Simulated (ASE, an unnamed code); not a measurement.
# MgS(100) slab (72 atoms) in motion

Wanted: a short trajectory of MgS(100) slab (72 atoms) with its pair distributions.

Calculated with the unnamed code; Kohn-Sham DFT, LDA, PAW (set soft_2), plane waves.

This is a report of a sequence of runs, with most program output left out.

### 1. Set-up

The cell holds 72 atoms: 36 Mg and 36 S. Its edges and angles: a = 11.031 Å, b = 11.031 Å, c = 21.800 Å, α = 90.0°, β = 90.0°, γ = 90.0°. It derives from MgS (rock-salt). Rock-salt MgS (a = 5.2 Å), (100) slab of 4 repeat layers, 3 x 3 surface cells, 14 Å of vacuum; not relaxed, displaced by a Gaussian of 0.02 Å. Vacuum lies along c.

Limits known from the start: The Brillouin zone is sampled at Γ only, in a cell whose shortest periodic width is 11 Å.

### 2. Single point at the start

A single point comes first, to see the forces before anything moves.

Contents of input.yaml:

```yaml
crystal:
  lattice:
    - [11.03087, 0.0, 0.0]
    - [0.0, 11.03087, 0.0]
    - [0.0, 0.0, 21.8]
  atoms:
    - { symbol: Mg, position: [0.00245, 0.99902, 0.31998] }
    - { symbol: S, position: [0.16862, 0.16445, 0.32127] }
    - { symbol: Mg, position: [0.16958, 0.1691, 0.44147] }
    - { symbol: S, position: [0.00094, 0.33498, 0.44176] }
    - { symbol: Mg, position: [0.00233, 0.00043, 0.55887] }
    - { symbol: S, position: [0.17144, 0.1647, 0.56179] }
    - { symbol: Mg, position: [0.1691, 0.16654, 0.68074] }
    - { symbol: S, position: [0.00267, 0.33243, 0.67981] }
[... 60 atom lines left out ...]
    - { symbol: Mg, position: [0.66654, 0.67126, 0.55961] }
    - { symbol: S, position: [0.83288, 0.83252, 0.55981] }
    - { symbol: Mg, position: [0.83589, 0.83316, 0.67842] }
    - { symbol: S, position: [0.67045, 0.99737, 0.67906] }
kpoints:
  mp_grid: { grid: [1, 1, 1] }
hamiltonian:
  xc: lda
scf:
  occupations: { method: fermi_dirac, width: 0.05 }
output:
  forces: true
```

On the command line:

```
$ dft run input.yaml --threads 4 --pin off --max-ram 8192MiB --backend cpu --events-out ev --progress --plain --runs-dir out
```

Wall time 15 s (4 threads of Arm Neoverse V2, shared host); peak memory 2.5 GiB; 59 s of CPU time.

Read from the output:

- free energy: -99856.2853 eV
- free energy per atom: -1386.8929 eV/atom
- SCF cycles: 8
- r.m.s. force component: 0.2628 eV/Å
- longest force: 0.9179 eV/Å
- Fermi energy: 1.704 eV

The r.m.s. force component of 0.26 eV/Å sets the starting point.

Neighbours are counted within 3.02 Å (Mg-S).

Length of the force by element and coordination:

```
element  coordination  atoms  mean length of the force (eV/Å)  spread   least   most
     Mg           all     36                            0.454   0.311  0.0499  0.918
     Mg             5     18                            0.758  0.0761   0.631  0.918
     Mg             6     18                             0.15  0.0582  0.0499  0.322
      S           all     36                            0.314   0.113   0.105  0.558
      S             5     18                            0.383  0.0892   0.195  0.558
      S             6     18                            0.245  0.0905   0.105  0.403
```

### 3. Dynamics started at 300 K

Without a thermostat the total energy must stay constant, which tests forces and time step. The time step is 2.0 fs.

Edit input.yaml of step 2 so:

```diff
@@ -15 +15,8 @@
   forces: true
+md:
+  timestep: 2.0
+  n_steps: 162
+  ensemble: nve
+  temperature: 300
+  initial_velocities: maxwell_boltzmann
+  seed: 6010
```

Run time: 25 min. Hardware: 4 threads; peak memory 2.7 GiB; 1.6 h of CPU time.

The program notes that it switched symmetry off.

Rows from the run:

```
time (fs)  T (K)  potential (meV/atom)  conserved (meV/atom)
      0.0    300                   0.0                  0.00
     22.0    244                   7.2                  0.02
     44.0    216                  10.8                  0.02
     64.0    266                   4.3                  0.00
     86.0    203                  12.4                  0.02
    108.0    253                   6.0                  0.01
    130.0    303                  -0.4                  0.00
    152.0    224                   9.7                  0.02
    172.0    217                  10.6                  0.01
    194.0    247                   6.8                  0.02
    216.0    289                   1.4                  0.00
    238.0    186                  14.5                  0.02
    260.0    202                  12.5                  0.01
    280.0    255                   5.7                  0.01
    302.0    291                   1.2                  0.00
    324.0    223                   9.8                  0.02
```

Mean square displacement from the first frame to the last: Mg 0.029 Å², S 0.013 Å².

The mean square displacement by time lag:

```
time lag (fs)  Mg (Å²)   S (Å²)
          2.0   1.1e-4   6.9e-5
          8.0  0.00170  0.00109
         14.0  0.00509  0.00328
         22.0   0.0120  0.00772
         28.0   0.0184   0.0119
         34.0   0.0256   0.0167
         42.0   0.0353   0.0233
         48.0   0.0423   0.0281
         54.0   0.0485   0.0327
         62.0   0.0554   0.0379
         68.0   0.0592   0.0411
         74.0   0.0619   0.0435
         82.0   0.0636   0.0454
         88.0   0.0637   0.0461
         94.0   0.0630   0.0461
        102.0   0.0609   0.0455
        108.0   0.0587   0.0447
        114.0   0.0562   0.0438
        122.0   0.0525   0.0424
        128.0   0.0495   0.0414
        134.0   0.0465   0.0405
        142.0   0.0424   0.0393
        148.0   0.0396   0.0385
        154.0   0.0371   0.0378
        162.0   0.0346   0.0370
```

Over the second half of 324 fs the temperature averages 241 K with swings of 36 K r.m.s. The conserved energy stays within 0.047 meV/atom, peak to peak. From first frame to last Mg has the largest mean square displacement, 0.029 Å² at the end; the farthest move is 0.30 Å. The mean temperature of 241 K lies well off the 300 K of the input: without a thermostat, part of the starting kinetic energy flows into potential energy (about half from a start near a minimum). Over this window the atoms only vibrate about their places. The run spans 0.32 ps, too short for its means to be equilibrium values.

### 4. Local order late in the run

The g(r) is a mean over the second half; what follows it is taken at the last frame.

Bonds before and after, by the cutoffs listed below:

```
pair  bonds before  bonds after  mean before (Å)  mean after (Å)  spread before (Å)  spread after (Å)
Mg-S           198          198            2.600           2.590              0.028             0.094
```

Mean of 15 frames; normalised to the volume that the atoms fill. g(r), total and by pair (bins of 0.1 Å):

```
r (Å)  total  Mg-Mg  Mg-S   S-S
 2.25   0.00   0.00  0.00  0.00
 2.35   0.14   0.00  0.29  0.00
 2.45   1.64   0.00  3.27  0.00
 2.55   4.25   0.00  8.51  0.00
 2.65   3.56   0.00  7.12  0.00
 2.75   1.06   0.00  2.11  0.00
 2.85   0.19   0.00  0.37  0.00
 2.95   0.03   0.00  0.06  0.00
 3.05   0.00   0.01  0.00  0.00
 3.15   0.01   0.05  0.00  0.00
 3.25   0.08   0.31  0.00  0.00
 3.35   0.28   1.10  0.00  0.03
 3.45   0.77   2.52  0.00  0.56
 3.55   1.90   4.41  0.00  3.21
 3.65   3.33   5.56  0.00  7.75
 3.75   2.36   3.88  0.00  5.57
 3.85   0.87   1.46  0.00  2.02
 3.95   0.25   0.61  0.00  0.40
 4.05   0.05   0.20  0.00  0.01
 4.15   0.02   0.03  0.02  0.00
 4.25   0.15   0.00  0.31  0.00
 4.35   0.68   0.00  1.36  0.00
 4.45   1.51   0.00  3.02  0.00
 4.55   1.14   0.00  2.28  0.00
 4.65   0.41   0.00  0.82  0.00
 4.75   0.06   0.00  0.12  0.00
 4.85   0.01   0.04  0.00  0.01
 4.95   0.10   0.26  0.00  0.14
 5.05   0.36   0.71  0.00  0.73
 5.15   0.87   1.79  0.00  1.71
 5.25   0.81   1.62  0.00  1.60
 5.35   0.27   0.45  0.01  0.59
 5.45   0.14   0.07  0.18  0.12
 5.55   0.38   0.01  0.75  0.03
 5.65   1.09   0.00  2.18  0.00
 5.75   2.07   0.00  4.14  0.00
 5.85   2.20   0.00  4.40  0.00
 5.95   0.92   0.04  1.81  0.00
 6.05   0.35   0.33  0.51  0.04
 6.15   0.56   1.46  0.18  0.43
 6.25   1.34   3.09  0.05  2.17
 6.35   1.71   2.94  0.01  3.88
 6.45   1.18   1.98  0.00  2.73
 6.55   0.43   0.66  0.00  1.08
```

Bonds by pair of elements; cutoffs follow the first minimum of g(r), held within bounds set by covalent radii, and pairs that aren't listed don't count as bonded:

```
pair A-B  cutoff (Å)  bonds  mean length (Å)  spread (Å)  shortest (Å)  B about A  A about B
    Mg-S        3.23    198             2.59       0.094          2.37        5.5        5.5
```

How many atoms have how many bonded neighbours:

```
element  mean   5   6
     Mg   5.5  18  18
      S   5.5  18  18
```

Bond angles, per cent of each kind in bins of 5°:

```
angle (°)  S-Mg-S  Mg-S-Mg
    80–85     2.0      5.8
    85–90    34.7     38.2
    90–95    38.4     32.9
   95–100     4.7      3.1
  100–105     0.2      0.0
  105–110     0.0      0.0
  110–115     0.0      0.0
  115–120     0.0      0.0
  120–125     0.0      0.0
  125–130     0.0      0.0
  130–135     0.0      0.0
  135–140     0.0      0.0
  140–145     0.0      0.0
  145–150     0.0      0.0
  150–155     0.0      0.0
  155–160     0.0      0.0
  160–165     0.0      0.0
  165–170     1.1      0.7
  170–175     9.1      6.9
  175–180     9.8     12.4
```

Bond angles (no mean is given where the spread exceeds 20°):

```
  angle  count  mean (°)  spread (°)
 S-Mg-S    450         -           -
Mg-S-Mg    450         -           -
```

Bond length by coordination (bonds to H left out):

```
element  coordination  atoms  mean bond length (Å)
     Mg             5     18                  2.58
     Mg             6     18                  2.60
      S             5     18                  2.61
      S             6     18                  2.57
```

First main peaks of g(r), for some of the pairs, lie near 3.63 Å (Mg-Mg), 2.58 Å (Mg-S) and 3.68 Å (S-S). Counting bonds as in the table, 50 % of Mg atoms have 5 and as many 6 and 50 % of S atoms have 5 and as many 6 bonded neighbours.

[end of part 1 of 2]

[Logs are printed without paths, hosts, clocks, repeated set-up lines and the standing remarks that a program may print on its own settings, such as how far it seeks lower states.]

[Hosts, paths, dates, database ids (printed as entryN), source tags and the programs' standing remarks are cut or masked in the printed files.]
